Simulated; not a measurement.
# YAs (honeycomb monolayer): band gap by G0W0 on PBE

How far does one-shot GW move the PBE gap of YAs (honeycomb monolayer)?

Program: an electronic-structure code. Level of theory: PBE, then G0W0 on it, plane waves, PAW. Results are calculated unless marked as measured.

## 1. The starting structure

The cell holds 2 atoms: 1 Y and 1 As. Its edges and angles: a = 4.699 Å, b = 4.699 Å, c = 23.200 Å, α = 90.0°, β = 90.0°, γ = 120.0°. Vacuum lies along c.

The structure was relaxed with PBE. The runs that relaxed it are not among those shown. The default PAW set here is soft_2. Its files were made with PBE. The Coulomb interaction is cut off across the vacuum.

## 2. Bands along the symmetry lines

The cheap functional maps the bands first; the places of the edges decide which points the dearer methods must see.

This step: DFT, PBE, plane waves, PAW.

Input file input.yaml:

```yaml
crystal:
  lattice:
    - [4.6985374882, 0.0, 0.0]
    - [-2.3492687441, 4.0690528254, 0.0]
    - [0.0, 0.0, 23.2]
  atoms:
    - { symbol: "Y", position: [0.3333333333, 0.6666666667, 0.4999703186] }
    - { symbol: As, position: [0.6666666667, 0.3333333333, 0.5000296814] }
  periodic: [true, true, false]
kpoints:
  mp_grid: { grid: [6, 6, 1] }
  band_path:
    path:
      - [0, 0, 0]
      - [0.5, 0, 0]
      - [0.3333333333333, 0.3333333333333, 0]
      - [0, 0, 0]
    npoints: 10
hamiltonian:
  xc: pbe
scf:
  occupations: { method: fermi_dirac, width: 0.02 }
  n_extra_bands: 4
output:
  eigenvalues: true
  write_density: true
  write_potential: true
  elf: true
  volumetric_format: npy
```

Launch:

```
> dft run input.yaml --threads 8 --pin off --max-ram 13824MiB --backend cpu --events-out ev --progress --plain --runs-dir out
```

Numbers of over 12 decimals in the logs are rounded to 6 here.

The program printed:

```text
scf.n_extra_bands = 4 over 13 filled bands (N_el = 26.0): the run solves 17 bands
Engine: dft, aarch64-unknown-linux-gnu
Pseudopotentials: kind: paw
Pseudopotential: Y, paw, valence charge 11, recommended cutoff 420 eV (normal), Y.paw
Pseudopotential: As, paw, valence charge 15, recommended cutoff 420 eV (normal), As.paw
Functional definition: PBE
  parameter kappa = 0.804
  parameter beta = 0.066725
  exchange = pbe_x(kappa = kappa, mu = beta*pi^2/3)
  correlation = pbe_c(beta = beta)
Crystal: 2 atoms, lattice volume = 443.551 Å³
Basis set: ecut = 420 eV, 8675 PW (Γ)
Bands: 17, of which v1, the nominal top of the filled ones, is band 13 counted from 1 (12 counted from 0)
Symmetry: 6 space group operations
Space group: P3m1 (ITA 156), of the structure as read, at distance tolerance 7.6e-5 Å
k-points: 7 of 36 (time reversal used)
Non-local potential: Y, projectors of the file, l = 0: 3, l = 1: 2, l = 2: 2, l = 3: 1
Non-local potential: As, projectors of the file, l = 0: 2, l = 1: 2, l = 2: 3, l = 3: 1
PAW form: soft (Blöchl's): semilocal exchange-correlation on the pseudo side does not see the compensation charge
PAW one-centre angular grid: Y, 590 points (default); XC on 64 Gauss nodes
PAW one-centre angular grid: As, 590 points (default); XC on 64 Gauss nodes
Initial density: superposition of atomic densities (neutral atoms: chi_scale 0, normalization atom), corrected by the library's trained network
Initial wavefunctions: pseudopotential atomic-orbital guess
Functional: x = pbe(κ = 0.804, μ = 0.219515), c = pbe(β = 0.066725)
SCF iter   1: F=—  HF=-8705.569425 eV  |F-HF|=—  |Δ(HF+E_count)|=         —  Δρ=1.04e-3  dr2=5.49e-3  ethr=1.77e-3  ⟨swp⟩=9.4  Hψ=765  notcnv=0
preconditioner: auto → Resta (q_TF=auto, 1.700 Å⁻¹)  ε∞=1.8  [insulator: Δε(μ)=1.658 eV  Ē_g=5.555 eV  σ=0.020 eV  W_gap=1.00  n_scr=42 (ndim 8)  ℏωp=5.0 eV  f_vac=0.786  D(μ)=0.00/eV (n_scr^D=0)  ε∞_Penn≈1.8  vacuum switching on, ρ_ref=2.2e-3 e/Å³]
SCF iter   2: F=—  HF=-8705.568214 eV  |F-HF|=—  |Δ(HF+E_count)|=   1.21e-3  Δρ=4.61e-4  dr2=1.00e-3  ethr=2.11e-5  ⟨swp⟩=3.6  Hψ=332  notcnv=0
SCF iter   3: F=—  HF=-8705.568729 eV  |F-HF|=—  |Δ(HF+E_count)|=   5.15e-4  Δρ=1.03e-4  dr2=8.75e-5  ethr=3.86e-6  ⟨swp⟩=2.7  Hψ=211  notcnv=0
SCF iter   4: F=—  HF=-8705.568792 eV  |F-HF|=—  |Δ(HF+E_count)|=   6.31e-5  Δρ=3.93e-5  dr2=1.15e-5  ethr=3.36e-7  ⟨swp⟩=3.0  Hψ=235  notcnv=0
SCF iter   5: F=—  HF=-8705.568799 eV  |F-HF|=—  |Δ(HF+E_count)|=   7.44e-6  Δρ=1.09e-5  dr2=1.55e-6  ethr=4.44e-8  ⟨swp⟩=3.3  Hψ=239  notcnv=0
SCF iter   6: F=—  HF=-8705.568800 eV  |F-HF|=—  |Δ(HF+E_count)|=   9.15e-7  Δρ=4.30e-6  dr2=4.48e-7  ethr=5.96e-9  ⟨swp⟩=2.6  Hψ=171  notcnv=0
SCF iter   7: F=-8705.568800 eV  HF=-8705.568800 eV  |F-HF|=4.75e-8  |Δ(HF+E_count)|=   4.93e-8  Δρ=1.86e-6  dr2=1.27e-8  ethr=3.85e-10  ⟨swp⟩=3.7  Hψ=480  notcnv=0
SCF 1 converged in 7 iterations: F = -8705.568800 eV  dr2 = 1.27e-8
  greatest PAW one-centre occupation: 0.999 electrons in one spin orbital (limit 2), on the As atom at site 1 (counted from 0), in its partial waves of l = 2
NSCF: frozen V_eff on 31 k-points
WARN: The output density's exchange-correlation potential varies sharply where the density is thin. Do not read a vacuum level from v_tot or v_xc, or from such a field of the output density. On a cell that repeats whose density bears no net charge and no dipole along the vacuum's axis use v_es (v_loc + v_h of the components); under efield.dipole_correction with no amplitude use v_es + v_field, which holds any externa [...]
SCF converged after 7 iterations
Free energy (F): -8705.568800 eV
Harris-Foulkes:  -8705.568800 eV  (|F-HF|=4.75e-8)
Internal energy: -8705.568800 eV  (E = F + TS)
E sigma→0 (E₀):  -8705.568800 eV
Fermi energy:    -3.652025 eV
--- Per-component energies (eV) ---
  E_band       = -689.357217
  E_kinetic    = 407.424226
  E_local      = -19308.703434  (includes V_loc(G=0)·N_el)
  E_nonlocal   = -621.027904
  E_hartree    = 9465.701450
  E_xc         = -251.986398
  E_vxc        = -277.428307  (∫ρ·V_xc dr)
  E_paw        = -4660.451055  (= ΣΔE_a)
  E_vpaw       = 178.969773  (= ΣTr[D̂ρ^β])
  E_aug_tail   = 0.000011  (compensation charges beyond the density's cutoff)
  E_ewald      = 6263.474304
  E_smearing   = -0.000000  (= −TS)
  E_closure    = -0.000000  (closes the sum)
  Σ components = -8705.568800   (vs F -8705.568800, Δ=0.00e0)
--- Band table (eV; the first three rows and the last of 7) ---
  k-point 0: bands = [... 9 lower, -13.3483, -5.5262, -5.5262, -4.7338, -2.8293, -1.5116, -1.5116, -0.5923]
  k-point 1: bands = [... 9 lower, -13.2329, -5.7459, -5.3216, -4.7760, -2.6273, -1.5913 (-1.5913°), -1.3788, -0.1530]
  k-point 2: bands = [... 9 lower, -12.9948, -5.9988, -4.8465, -4.8229, -2.2534, -1.7394, -1.1703, -1.1537]
  k-point 6: bands = [... 9 lower, -12.8096, -5.7139, -4.8648, -4.8379, -2.4703, -2.4082, -1.9626, -0.2699]
  ° read free of the cell's end (the report's vacuum.weakly_bound_levels)
```

The job ended after 2.3 s (8 threads of Arm Neoverse V1, shared host; peak memory 0.74 GiB).

The column dr2 measures how far the density is from self-consistency, as an energy; F and HF (Harris–Foulkes) agree once it is small.

Numbers from this step:

| Quantity | Value |
| --- | --- |
| filled bands | 13 |
| gap | 1.668 eV |
| valence top at | M |
| conduction bottom at | Γ |
| least direct gap | 1.905 eV |
| cell height | 23.2 Å |
| thickness between outer atoms | 0.001377 Å |
| ionisation potential (top face) | 4.499 eV |
| electron affinity (top face) | 2.832 eV |

The gap is indirect, with the least direct gap 0.24 eV higher.

The electronic bands at the labelled points (eV, zero at the top of the highest nominally filled band):

```csv
point,band 10,band 11,band 12,band 13,band 14,band 15,band 16,band 17
Γ,-8.85,-1.03,-1.03,-0.24,1.67,2.99,2.99,3.90
halfway,-8.62,-1.40,-0.59,-0.32,2.06,2.83,3.24,4.16
M,-8.38,-1.55,-0.38,0.00,2.44,2.56,2.69,3.41
halfway,-8.35,-1.41,-0.36,-0.15,2.23,2.31,2.49,4.02
K,-8.31,-1.22,-0.37,-0.34,2.03,2.09,2.53,4.23
halfway,-8.56,-1.43,-0.50,-0.33,2.15,2.65,3.48,3.62
Γ,-8.85,-1.03,-1.03,-0.24,1.67,2.99,2.99,3.90
```

The electronic bands as a text plot (rows in eV, shown from -8.0 to 3.4 only):

```
    3.1 |+++++++++++++++                          ++  +++++++++++
    2.6 |       +++++++++++++++++++++++++++++++++++++++++++
    2.2 |       ++++++++++      +++++++++++++++++++++++++
    1.7 |+++++++                                         ++++++++
    1.2 |
    0.8 |
    0.3 |
   -0.2 |********************************************************
   -0.7 |     ********                              *******
   -1.1 |*********                  ***********       ***********
   -1.6 |         ******************           *******
   -2.1 |
   -2.6 |
   -3.0 |
   -3.5 |
   -4.0 |
   -4.5 |
   -4.9 |
   -5.4 |
   -5.9 |
   -6.3 |
   -6.8 |
   -7.3 |
   -7.8 |
         Γ                   M           K                      Γ
```

ELF in the ca plane at fractional y = 0.333, with atoms of As within 0.2 Å of it. It is the smooth field of the valence electrons, not physical close to the nuclei.

Ten even steps from '0' (0.00) to '9' (0.76), each cell a mean:
```
00000000000000124688999999864210000000000000
00000000000000135789999999875310000000000000
00000000000001235789865689875321000000000000
00000000000001235788732378875321000000000000
00000000000001235789742478875321000000000000
00000000000001235789987899875321000000000000
00000000000000135789999999875310000000000000
00000000000000013567766677653100000000000000
00000000000000000122111112210000000000000000
00000000000000000000000000000000000000000000
00000000000000000000000000000000000000000000
00000000000000001344433344431000000000000000
```
Columns run along c (16.0 Å, from fractional 0.16 to 0.84 of the cell), rows up along a (4.7 Å). Atoms in or near the plane, at fractional coordinates: As at (0.50, 0.67).

Valence density in the ca plane at fractional y = 0.333, with atoms of As within 0.2 Å of it. It is the smooth field of the valence electrons, not physical close to the nuclei.

Ten steps, logarithmic in the rise over the least value, from '0' (0 e/Å³) to '9' (26 e/Å³), each cell a mean:
```
00000000000000000000111110000000000000000000
00000000000000000001122211000000000000000000
00000000000000000001257531000000000000000000
00000000000000000001489841000000000000000000
00000000000000000001379731000000000000000000
00000000000000000001234321000000000000000000
00000000000000000000112110000000000000000000
00000000000000000000011100000000000000000000
00000000000000000000000000000000000000000000
00000000000000000000000000000000000000000000
00000000000000000000000000000000000000000000
00000000000000000000000000000000000000000000
```
Columns run along c (16.0 Å, from fractional 0.16 to 0.84 of the cell), rows up along a (4.7 Å). Atoms in or near the plane, at fractional coordinates: As at (0.50, 0.67).

## 3. G0W0 on the 6×6×1 mesh

G0W0 replaces the xc potential by the self-energy, built once from these orbitals. Only a window of levels is corrected, while the sums run over the empty bands that the input names.

This step: G0W0 on PBE, plane waves, PAW.

input.yaml, the sections that differ from step 2:

```yaml
kpoints:
  mp_grid: { grid: [6, 6, 1] }
scf:
  occupations: { method: fixed }
  convergence: { dr2_threshold: 1.0e-10 }
gw:
  n_empty_bands: 589
  ecut_chi: 70.0
  qp_bands: [v2, c2]
  qp_kpoints: band_edges
  screening: { model: contour_deformation }
# crystal, hamiltonian: as in step 2
# output: removed
```

The program printed:

```text
[...]
Crystal: 2 atoms, lattice volume = 443.551 Å³
Basis set: ecut = 420 eV, 8675 PW (Γ)
Bands: 17, of which v1, the nominal top of the filled ones, is band 13 counted from 1 (12 counted from 0)
Symmetry: 6 space group operations
[...]
k-points: 7 of 36 (time reversal used)
[...]
SCF iter   1: F=—  HF=-8705.568870 eV  |F-HF|=—  |Δ(HF+E_count)|=         —  Δρ=1.03e-3  dr2=5.57e-3  ethr=1.77e-3  ⟨swp⟩=6.1  Hψ=597  notcnv=0  defer=12
[...]
SCF iter   9: F=-8705.568800 eV  HF=-8705.568800 eV  |F-HF|=2.55e-11  |Δ(HF+E_count)|=   1.89e-9  Δρ=7.61e-8  dr2=2.94e-11  ethr=1.00e-12  ⟨swp⟩=11.6  Hψ=551  notcnv=0
SCF 1 converged in 9 iterations: F = -8705.568800 eV  dr2 = 2.94e-11
[...]
NSCF: frozen V_eff on 7 k-points
G₀W₀ screening: q 1/7
[... further progress lines ...]
SCF converged after 9 iterations
Free energy (F): -8705.568800 eV
[...]
Internal energy: -8705.568800 eV  (E = F + TS)
E sigma→0 (E₀):  -8705.568800 eV
Fermi energy:    -4.496954 eV
[...]
--- Band table (eV; the first three rows and the last of 7) ---
  k-point 0: bands = [... 9 lower, -13.3485, -5.5264, -5.5264, -4.7340, -2.8294, -1.5118, -1.5118, -0.5925]
  k-point 1: bands = [... 9 lower, -13.2331, -5.7460, -5.3218, -4.7761, -2.6275, -1.5915 (-1.5915°), -1.3790, -0.1539]
  k-point 2: bands = [... 9 lower, -12.9950, -5.9989, -4.8467, -4.8231, -2.2535, -1.7396, -1.1704, -1.1539]
  k-point 6: bands = [... 9 lower, -12.8098, -5.7140, -4.8650, -4.8380, -2.4705, -2.4084, -1.9628, -0.2701]
  ° read free of the cell's end (the report's vacuum.weakly_bound_levels)
--- G₀W₀: contour deformation, 6 samples at zero and on the imaginary axis and 2 off it, 36 q-points, 589 empty bands' worth ---
  eigenvalues of the whole cell's RPA ε∞ on this k-mesh (on a slab, of 1 + 4πα/V) = 1.1421, 2.0770, 2.0770; static W/v taken at q = 0 is 0.679717
  gw.qp_kpoints: band_edges: 7 of 7 stored k-points solved, in 1 pass; an edge of the gap read off the rows below is read off those points alone
    ik  band        ε_KS         Σx   Σc(E_QP)       V_xc       Z   E_QP_lin       E_QP  E_QP is
     0    12     -5.5264   -15.7485     1.6076   -13.3789  0.6941    -6.3194    -6.2884  root
     0    13     -4.7340   -12.1475     1.2261    -9.8815  0.7298    -5.8196    -5.7739  root
     0    14     -2.8294    -3.7531    -3.3024    -7.6422  0.7554    -2.2296    -2.2427  root
     0    15     -1.5118    -7.8357    -4.7924   -13.5703  0.6842    -0.5133    -0.5696  root
     1    12     -5.3218   -15.7627     1.5133   -13.4802  0.7008    -6.1190    -6.0909  root
     1    13     -4.7761   -12.3942     1.1641   -10.2320  0.7251    -5.8165    -5.7742  root
     1    14     -2.6275    -4.1456    -3.5409    -8.3330  0.7438    -1.9632    -1.9809  root
     1    15     -1.5915    -7.7497    -4.6958   -13.3863  0.6884    -0.5971    -0.6506  root
     2    12     -4.8467   -12.8246     1.0577   -10.8405  0.7171    -5.8082    -5.7731  root
     2    13     -4.8231   -15.8548     1.3253   -13.7492  0.7162    -5.6275    -5.6033  root
     2    14     -2.2535    -4.8185    -4.0598    -9.6151  0.7202    -1.4892    -1.5168  root
     2    15     -1.7396    -7.6069    -4.5281   -13.0732  0.6955    -0.7525    -0.8014  root
     3    12     -4.8759   -13.0183     1.0104   -11.1148  0.7136    -5.8018    -5.7690  root
     3    13     -4.4970   -16.0101     1.2642   -13.9547  0.7253    -5.3100    -5.2881  root
     3    14     -2.0565    -4.8742    -4.2540    -9.8506  0.7107    -1.3059    -1.3341  root
     3    15     -1.9407    -7.8337    -3.8271   -12.5383  0.7258    -1.0319    -1.0632  root
     4    12     -5.0006   -15.7478     1.4140   -13.5367  0.7119    -5.8241    -5.7978  root
     4    13     -4.8249   -12.7279     1.0854   -10.6989  0.7192    -5.8065    -5.7686  root
     4    14     -2.3497    -4.6560    -3.9169    -9.2902  0.7266    -1.6076    -1.6324  root
     4    15     -1.8501    -7.3302    -4.3357   -12.5747  0.7032    -0.8987    -0.9412  root
     5    12     -4.8536   -13.0475     1.0122   -11.1385  0.7144    -5.7832    -5.7505  root
     5    13     -4.6854   -15.5008     1.3892   -13.2432  0.7246    -5.5829    -5.5539  root
     5    14     -2.1455    -6.9135    -3.9893   -11.7703  0.7171    -1.2447    -1.2779  root
     5    15     -2.1172    -7.6157    -3.7527   -12.2296  0.7266    -1.2259    -1.2560  root
     6    12     -4.8650   -14.4041     1.4966   -11.9139  0.7280    -5.8985    -5.8585  root
     6    13     -4.8380   -13.1911     0.9907   -11.3155  0.7137    -5.7543    -5.7229  root
     6    14     -2.4705    -8.8915    -3.4292   -13.2421  0.7325    -1.5213    -1.5490  root
     6    15     -2.4084    -6.6429    -3.7723   -11.2555  0.7260    -1.5402    -1.5680  root
```

It took 4.4 min on 8 threads; peak memory 10 GiB; 34 min of CPU time.

Numbers from this step:

| Quantity | Value |
| --- | --- |
| bands summed | 602 |
| plane waves in the screening matrix | 589 |
| q-points in the mesh | 36 |
| G0W0 gap on the mesh | 3.045 eV |
| k of the valence top | 0, -0.5, 0 |
| k of the conduction bottom | 0, 0, 0 |
| starting gap on the mesh | 1.668 eV |
| Z at the valence top | 0.7253 |
| Z at the conduction bottom | 0.7554 |
| least direct G0W0 gap on the computed points | 3.531 eV |

The gap on the mesh goes from 1.67 eV to 3.05 eV, a correction of +1.38 eV. Between the two edge states, bare exchange in place of the xc potential would open the gap by 5.94 eV, and correlation takes back 4.57 eV.

(Continued in part 2 of 2.)

[Paths, hosts, dates, memory and timing lines, banners, echoed tables and standing remarks are left out of the program output.]

[Logs are printed without paths, hosts, clocks, repeated set-up lines and the standing remarks that a program may print on its own settings, such as how far it seeks lower states.]

[Runs of the session that timed out or met a known fault of the program may be left out.]

[Cells called generated may have been cut or substituted from an entry of the Crystallography Open Database or the Materials Project.]

[Hosts, paths, dates, database ids (printed as entryN), source tags and the programs' standing remarks are cut or masked in the printed files.]
